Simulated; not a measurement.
## CaNiPd in the AlB2 type: electron–phonon coupling and resistivity

Wanted: the electron–phonon coupling λ, α²F(ω) and the phonon-limited resistivity of CaNiPd in the AlB2 type, on meshes from cheap to dear.

Method: DFT PBEsol, scalar-relativistic, plane waves, PAW; PAW set soft_1.

This is a report of a sequence of runs, with most program output left out.

The structure was built from a prototype and need not be the compound's stable phase.

## 1. The structure

The structure is hexagonal, space group P-6m2 (No. 187). Conventional cell: a = 4.235 Å, b = 4.235 Å, c = 4.446 Å, α = 90.00°, β = 90.00°, γ = 120.00°. Nearest to Ca lie 6 Ni at 3.30 Å and 6 Pd at 3.30 Å. Nearest to Pd lie 3 Ni at 2.44 Å and 6 Ca at 3.30 Å. Nearest to Ni lie 3 Pd at 2.44 Å and 6 Ca at 3.30 Å. Farther neighbours are not listed.

As a file:

```cif
data_structure
_symmetry_space_group_name_H-M 'P-6m2'
_symmetry_Int_Tables_number 187
_cell_length_a 4.2347
_cell_length_b 4.2347
_cell_length_c 4.4465
_cell_angle_alpha 90.000
_cell_angle_beta 90.000
_cell_angle_gamma 120.000
_cell_volume 69.05
loop_
_atom_site_label
_atom_site_type_symbol
_atom_site_symmetry_multiplicity
_atom_site_Wyckoff_symbol
_atom_site_fract_x
_atom_site_fract_y
_atom_site_fract_z
_atom_site_occupancy
Ca1 Ca 1 a 0.00000 0.00000 0.00000 1
Pd1 Pd 1 d 0.33333 0.66667 0.50000 1
Ni1 Ni 1 f 0.66667 0.33333 0.50000 1
```

## 2. Rough relaxation

The start is far from rest, so a relaxation with loose thresholds does the first part.

The input, input.yaml:

```yaml
crystal:
  lattice:
    - [4.23472, 0.0, 0.0]
    - [-2.11736, 3.66737, 0.0]
    - [0.0, 0.0, 4.44646]
  atoms:
    - { symbol: Ca, position: [0.0, 0.0, 0.0] }
    - { symbol: Pd, position: [0.33333333, 0.66666667, 0.5] }
    - { symbol: Ni, position: [0.66666667, 0.33333333, 0.5] }
kpoints:
  mp_grid: { grid: [6, 6, 4] }
hamiltonian:
  xc: pbesol
  pseudopotentials: { kind: paw, paw: { folder: soft_1 }, xc_functional: pbe }
scf:
  occupations: { method: gaussian, width: 0.1 }
output:
  forces: true
  stress: true
  eigenvalues: true
relax:
  adjacent_minimum: "off"
  f_tol: 0.05
  max_steps: 80
  cell: { stress_tol: 0.5 }
```

Command:

```
dft run input.yaml --threads 4 --pin off --max-ram 12288MiB --backend cpu --events-out ev --progress --plain --runs-dir out
```

The job ended after 6.8 s (4 threads of Intel Xeon Platinum 8488C (Sapphire Rapids), shared host; peak memory 0.49 GiB).

This run has no spin polarisation, although Ni can carry a moment.

Relaxation path:

```tsv
step	energy less that of the first step (eV)	largest force component (eV/Å)	pressure (GPa)	volume (Å³)
1	0.0000	0.0000	-9.41	69.05
2	-0.3172	0.0000	-4.67	62.22
3	-0.4056	0.0000	0.40	57.35
4	-0.4130	0.0000	0.17	56.96
5*	-0.4108	0.0000	0.17	56.96
```

Relaxation steps marked * repeat the geometry before them on a plane-wave basis chosen anew for their cell, so energy and pressure can jump there.

The run keeps the 12 symmetry operations that it works with, so distortions that break them were not tested.

```tsv
conventional cell, symmetrised	before	after	change
a (Å)	4.235	4.090	-3.4 %
b (Å)	4.235	4.090	-3.4 %
c (Å)	4.446	3.932	-11.6 %
volume (Å³/atom)	23.02	18.99	-17.5 %
```

The relaxed structure:

```xyz
3
Lattice="4.0896 0.0000 0.0000 -2.0448 3.5417 0.0000 0.0000 0.0000 3.9321" Properties=species:S:1:pos:R:3 pbc="T T T"
Ca    0.0000    0.0000    0.0000
Pd    0.0000    2.3612    1.9661
Ni    2.0448    1.1806    1.9661
```

This step gave:

- pressure: 0.1736 GPa
- volume per atom: 18.99 Å³/atom
- metallic on mesh: yes
- gap on the k-mesh: 0 eV

The largest force is now zero by symmetry and the largest stress component 0.31 GPa.

## 3. Relaxing cell and atoms

The structure is brought to rest under this functional.

input.yaml, the sections that differ from step 2:

```yaml
crystal:
  lattice:
    - [4.0896486671, 0.0, 0.0]
    - [-2.0448243335, 3.5417396383, 0.0]
    - [0.0, 0.0, 3.9321467752]
  atoms:
    - { symbol: Ca, position: [0.0, 0.0, 0.0] }
    - { symbol: Pd, position: [0.3333333333, 0.6666666667, 0.5] }
    - { symbol: Ni, position: [0.6666666667, 0.3333333333, 0.5] }
kpoints:
  mp_grid: { grid: [9, 9, 8] }
relax:
  adjacent_minimum: "off"
  f_tol: 0.005
  max_steps: 80
  cell: { stress_tol: 0.05 }
# hamiltonian, scf, output: as in step 2
```

It took 10 s on 4 threads; peak memory 0.53 GiB.

Relaxation path:

```tsv
step	energy less that of the first step (eV)	largest force component (eV/Å)	pressure (GPa)	volume (Å³)
1	0.0000	0.0000	0.22	56.96
2	-0.0004	0.0000	0.07	56.98
3	-0.0005	0.0000	0.02	56.92
4	-0.0005	0.0000	0.02	56.92
```

The log counts 1 steps on a newly chosen plane-wave basis, not all of them marked here; energy and pressure can jump at such steps.

```tsv
conventional cell, symmetrised	before	after	change
a (Å)	4.090	4.100	+0.2 %
b (Å)	4.090	4.100	+0.2 %
c (Å)	3.932	3.911	-0.5 %
volume (Å³/atom)	18.99	18.97	-0.1 %
```

Final coordinates:

```
Ca Pd Ni
1.0
     4.09970    0.00000    0.00000
    -2.04985    3.55045    0.00000
     0.00000    0.00000    3.91060
Ca Pd Ni
1 1 1
Direct
  0.00000 0.00000 0.00000
  0.33333 0.66667 0.50000
  0.66667 0.33333 0.50000
```

Numbers from this step:

- pressure: 0.01962 GPa
- volume per atom: 18.97 Å³/atom

The largest force is now zero by symmetry and the largest stress component 0.022 GPa.

## 4. Relaxing tightly for phonons

No force is left; the cell is relaxed once more with another smearing and tight thresholds.

input.yaml, the sections that differ from step 3:

```yaml
crystal:
  lattice:
    - [4.0997043529, 0.0, 0.0]
    - [-2.0498521764, 3.5504481176, 0.0]
    - [0.0, 0.0, 3.9105992039]
  atoms:
    - { symbol: Ca, position: [0.0, 0.0, 0.0] }
    - { symbol: Pd, position: [0.3333333333, 0.6666666667, 0.5] }
    - { symbol: Ni, position: [0.6666666667, 0.3333333333, 0.5] }
scf:
  occupations: { method: methfessel_paxton, width: 0.2 }
relax:
  adjacent_minimum: "off"
  f_tol: 0.001
  max_steps: 60
  cell: { stress_tol: 0.01 }
# kpoints, hamiltonian, output: as in step 3
```

It took 10 s on 4 threads; peak memory 0.53 GiB; 37 s of CPU time.

Little changed from the start: no atom moved by 0.005 Å and no cell edge by 0.1 %.

This step gave:

- pressure: 0.005651 GPa
- volume per atom: 18.96 Å³/atom

The largest force is now zero by symmetry and the largest stress component 0.0093 GPa, small enough for phonons.

## 5. Lattice stability: q 2×2×2, k 4×4×4

Couplings are defined for a stable lattice alone, so phonons come first.

The input, input.yaml:

```yaml
crystal:
  lattice:
    - [4.0995762398, 0.0, 0.0]
    - [-2.0497881199, 3.5503371684, 0.0]
    - [0.0, 0.0, 3.9074975488]
  atoms:
    - { symbol: Ca, position: [0.0, 0.0, 0.0] }
    - { symbol: Pd, position: [0.3333333333, 0.6666666667, 0.5] }
    - { symbol: Ni, position: [0.6666666667, 0.3333333333, 0.5] }
kpoints:
  mp_grid: { grid: [4, 4, 4] }
hamiltonian:
  xc: pbesol
  pseudopotentials: { kind: paw, paw: { folder: soft_1 }, xc_functional: pbe }
scf:
  occupations: { method: methfessel_paxton, width: 0.2 }
output:
  eigenvalues: true
phonons:
  method: dfpt
  qmesh: [2, 2, 2]
  temperatures: { t_max: 1000, t_step: 50 }
  qpath:
    path:
      - [[0.0, 0.0, 0.0], [0.5, 0.0, 0.0], [0.33333333, 0.33333333, 0.0], [0.0, 0.0, 0.0], [0.0, 0.0, 0.5], [0.5, 0.0, 0.5], [0.33333333, 0.33333333, 0.5], [0.0, 0.0, 0.5]]
      - [[0.5, 0.0, 0.5], [0.5, 0.0, 0.0]]
      - [[0.33333333, 0.33333333, 0.5], [0.33333333, 0.33333333, 0.0]]
    npoints: 10
```

Elapsed: 23 s, on 4 threads; peak memory 0.61 GiB; 80 s of CPU time.

This step gave:

| Quantity | Value |
| --- | --- |
| zero point energy | 0.08794 eV/cell |
| share of imaginary modes in the plain interpolation between solved wavevectors | 0 |
| highest frequency, solved or plainly interpolated | 290.1 cm⁻¹ |
| Debye temperature (second moment) | 323 K |

Solved on the 2×2×2 mesh alone; all other wavevectors are interpolated. Phonon branches along the path, in cm⁻¹:

```tsv
point	branch 1	branch 2	branch 3	branch 4	branch 5	branch 6	branch 7	branch 8	branch 9
Γ	0	0	0	137	147	147	194	290	290
halfway	51	52	114	127	141	155	191	273	286
M	73	90	108	135	153	183	186	246	281
halfway	75	92	110	138	154	183	186	241	281
K	77	95	114	142	153	179	192	235	281
halfway	58	60	125	126	143	156	189	267	285
Γ	0	0	0	137	147	147	194	290	290
halfway	44	44	69	128	142	142	212	288	288
A	64	64	89	119	136	136	232	286	286
halfway	63	70	109	111	142	155	218	270	282
L	39	75	98	147	158	167	192	252	277
halfway	46	77	89	153	164	166	190	241	282
H	54	78	78	160	162	177	185	230	285
halfway	59	72	104	121	146	157	214	263	283
A	64	64	89	119	136	136	232	286	286
jump to L	39	75	98	147	158	167	192	252	277
halfway	72	74	102	141	155	174	190	249	279
M	73	90	108	135	153	183	186	246	281
jump to H	54	78	78	160	162	177	185	230	285
halfway	76	77	96	151	158	182	186	232	283
K	77	95	114	142	153	179	192	235	281
```

Lowest modes at the softest wavevector of the mesh. The modes at q = (0.500, 0.500, 0.500) (shares of kinetic energy by element, %):

```tsv
mode	frequency (cm⁻¹)	Ca %	Pd %	Ni %
1	39.4	21	57	22
2	75.3	0	65	35
3	98.4	1	31	69
4	146.7	100	0	0
5	157.8	18	77	6
6	167.0	78	12	10
```

Displacements in mode 1 (39.4 cm⁻¹), the largest set to 1, in the home cell:
```
Ca1  0.86 -0.49  0.00
Pd2  0.00  0.00 -1.00
Ni3  0.00  0.00  0.83
```

Displacements in mode 6 (167.0 cm⁻¹), the largest set to 1, in the home cell:
```
Ca1  1.00 -0.58  0.00
Pd2  0.00  0.00  0.28
Ni3  0.00  0.00 -0.34
```

Among the solved wavevectors the lowest mode, translations apart, is 39.4 cm⁻¹, so these are real on this k mesh.

## 6. Electron–phonon run: q 2×2×2, k 4×4×4, scattering 8×8×8

The cheapest meshes give a first estimate and the cost of a run.

input.yaml, as its differences from that of step 5:

```diff
@@ -28 +28,6 @@
     npoints: 10
+  electrical_resistivity:
+    mesh: [8, 8, 8]
+    temperatures: [20.0, 50.0, 77.0, 100.0, 150.0, 200.0, 300.0, 400.0, 600.0, 800.0]
+  superconductivity: { mesh: [8, 8, 8], eliashberg_equations: false }
+  electron_occupations: "off"
```

It took 50 s on 4 threads; peak memory 0.79 GiB.

Numbers from this step:

- resistivity at 300 K: 14.03 μΩ cm, mean of the axes
- coupling constant λ: 0.06927
- density of states at the Fermi level: 0.9852 states/eV a spin and cell
- log mean phonon energy ħω_log: 15.36 meV
- transport coupling constant λ_tr: 0.1069, 0.1069, 0.07935 (xx, yy, zz)
- Drude plasma energy: 1.553, 1.553, 2.238 eV (xx, yy, zz)
- resistivity times mean free path: 48.66, 48.66, 63.97 × 10⁻¹⁶ Ω m² (xx, yy, zz)
- second-moment phonon energy ħω₂: 20.70 meV

The Eliashberg function α²F has structure finer than the step of the table below, so its rows give means over 2 meV, whole bins alone (the curve runs from 0.14 to 35.8 meV). Peaks (meV: height): α²F 35.0: 0.470; α²F tr 9.4: 0.0413, 13.6: 0.0595, 16.4: 0.0433, 19.2: 0.065, 23.5: 0.0239, 30.5: 0.0547, 35.0: 0.125.

Eliashberg function α²F against phonon energy; means over each step:

```tsv
phonon energy (meV)	α²F	α²F tr
2	8.6e-5	1.5e-4
4	0.00162	0.00160
6	0.00872	0.0153
8	0.0121	0.0224
10	0.0146	0.0267
12	0.0227	0.0343
14	0.0283	0.0422
16	0.0101	0.0325
18	0.0298	0.0329
20	0.00964	0.0250
22	0.00325	0.00831
24	0.0135	0.0152
26	0.0278	0.00495
28	0.0238	0.00413
30	0.0103	0.0411
32	0.00864	0.0324
34	0.0436	0.0238
```

By its own test the run is not converged in the mesh. λ = 0.0693 and 14.0 μΩ cm at 300 K. The run's own test puts 320 % between its two finest meshes on the component of the resistivity at 300 K that moves most, so it is not converged. By the run's own test λ moves by 35 % between its two finest scattering meshes.

## 7. Electron–phonon run: q 3×3×2, k 6×6×6, scattering 12×12×8

The next rung changes the q mesh, which sets the reach of the force constants and couplings; the k mesh of the density and its response; the scattering mesh, which samples the Fermi surface; the phonon self-energy between the q points, now taken in.

input.yaml, as its differences from that of step 6:

```diff
@@ -10,3 +10,3 @@
 kpoints:
-  mp_grid: { grid: [4, 4, 4] }
+  mp_grid: { grid: [6, 6, 6] }
 hamiltonian:
@@ -20,3 +20,3 @@
   method: dfpt
-  qmesh: [2, 2, 2]
+  qmesh: [3, 3, 2]
   temperatures: { t_max: 1000, t_step: 50 }
@@ -29,5 +29,4 @@
   electrical_resistivity:
-    mesh: [8, 8, 8]
+    mesh: [12, 12, 8]
     temperatures: [20.0, 50.0, 77.0, 100.0, 150.0, 200.0, 300.0, 400.0, 600.0, 800.0]
-  superconductivity: { mesh: [8, 8, 8], eliashberg_equations: false }
-  electron_occupations: "off"
+  superconductivity: { mesh: [12, 12, 8] }
```

Elapsed: 5.1 min, on 4 threads; peak memory 4.8 GiB; 20 min of CPU time.

This step gave:

* zero point energy: 0.08777 eV/cell
* highest frequency, solved or plainly interpolated: 284.4 cm⁻¹
* Debye temperature (second moment): 321 K
* resistivity at 300 K: 20.43 μΩ cm, mean of the axes
* coupling constant λ: 0.05151
* density of states at the Fermi level: 0.4719 states/eV a spin and cell
* log mean phonon energy ħω_log: 13.84 meV
* transport coupling constant λ_tr: 0.06462, 0.06462, 0.07015 (xx, yy, zz)
* Drude plasma energy: 1.517, 1.517, 2.328 eV (xx, yy, zz)
* resistivity times mean free path: 57.93, 57.93, 58.11 × 10⁻¹⁶ Ω m² (xx, yy, zz)
* second-moment phonon energy ħω₂: 18.48 meV

By its own test the run is not converged in the mesh. λ = 0.0515 and 20.4 μΩ cm at 300 K, against 0.0693 and 14.0 in the run with q 2×2×2, k 4×4×4, scattering 8×8×8 (-25.6 % and +45.6 %). The run's own test puts 200 % between its two finest meshes on the component of the resistivity at 300 K that moves most, more than that change. By the run's own test λ moves by 13 % between its two finest scattering meshes.

## 8. Electron–phonon run: scattering mesh 18×18×12

The next rung changes the scattering mesh, which samples the Fermi surface.

input.yaml, as its differences from that of step 7:

```diff
@@ -29,4 +29,4 @@
   electrical_resistivity:
-    mesh: [12, 12, 8]
+    mesh: [18, 18, 12]
     temperatures: [20.0, 50.0, 77.0, 100.0, 150.0, 200.0, 300.0, 400.0, 600.0, 800.0]
-  superconductivity: { mesh: [12, 12, 8] }
+  superconductivity: { mesh: [18, 18, 12] }
```

It took 6.6 min on 4 threads; peak memory 4.8 GiB; 25 min of CPU time.

This step gave:

```yaml
resistivity_at_300_k: 18.53 μΩ cm, mean of the axes
coupling_constant_lambda: 0.0692
density_of_states_at_the_fermi_level: 0.7329 states/eV a spin and cell
log_mean_phonon_energy_omega_log: 14.04 meV
transport_coupling_constant_lambda_tr: 0.09011, 0.09011, 0.09974 (xx, yy, zz)
drude_plasma_energy: 1.621, 1.621, 2.073 eV (xx, yy, zz)
resistivity_times_mean_free_path: 42.94, 42.94, 51.41 × 10⁻¹⁶ Ω m² (xx, yy, zz)
second_moment_phonon_energy_omega: 19.08 meV
```

Some points of the scattering mesh along the symmetry lines, up to three branches each (those of largest λ), at most 39 rows; the frequencies are those of the scattering step, which can differ from the solved and plainly interpolated ones; single rows converge slowly. Mode couplings:

```tsv
q1	q2	q3	branch	ħω (meV)	λ_q	half width (meV)
0.1667	0.1667	0	1	7.22	0.00518	6.21e-4
0.1667	0.1667	0	6	19.75	0.0138	0.0124
0.1667	0.1667	0	9	34.8	0.00326	0.00909
0	0	0.5	3	11.01	0.00218	6.09e-4
0	0	0.5	4	14.85	0.0012	6.12e-4
0	0	0.5	7	26.15	0.0166	0.0262
0.2222	0.2222	0.5	1	6.01	0.0798	0.00664
0.2222	0.2222	0.5	3	11.57	0.08	0.0247
0.2222	0.2222	0.5	5	19.38	0.0322	0.0279
0.5	0	0.1667	2	10.36	0.00116	2.86e-4
0.5	0	0.1667	3	13.09	7.47e-4	2.95e-4
0.5	0	0.1667	7	23.71	4.11e-4	5.32e-4
0.3333	0.3333	0	1	11.65	0.284	0.0886
0.3333	0.3333	0	3	13.95	0.446	0.2
0.3333	0.3333	0	9	34.94	0.17	0.477
```

By its own test the run is not converged in the mesh. λ = 0.0692 and 18.5 μΩ cm at 300 K, against 0.0515 and 20.4 in the run with q 3×3×2, k 6×6×6, scattering 12×12×8 (+34.3 % and -9.3 %). The run's own test puts 31 % between its two finest meshes on the component of the resistivity at 300 K that moves most, more than that change. By the run's own test λ moves by 37 % between its two finest scattering meshes.

(Part 1 of 2 ends here.)

[Logs are printed without paths, hosts, clocks, repeated set-up lines and the standing remarks that a program may print on its own settings, such as how far it seeks lower states.]

[Hosts, paths, dates, database ids (printed as entryN), source tags and the programs' standing remarks are cut or masked in the printed files.]
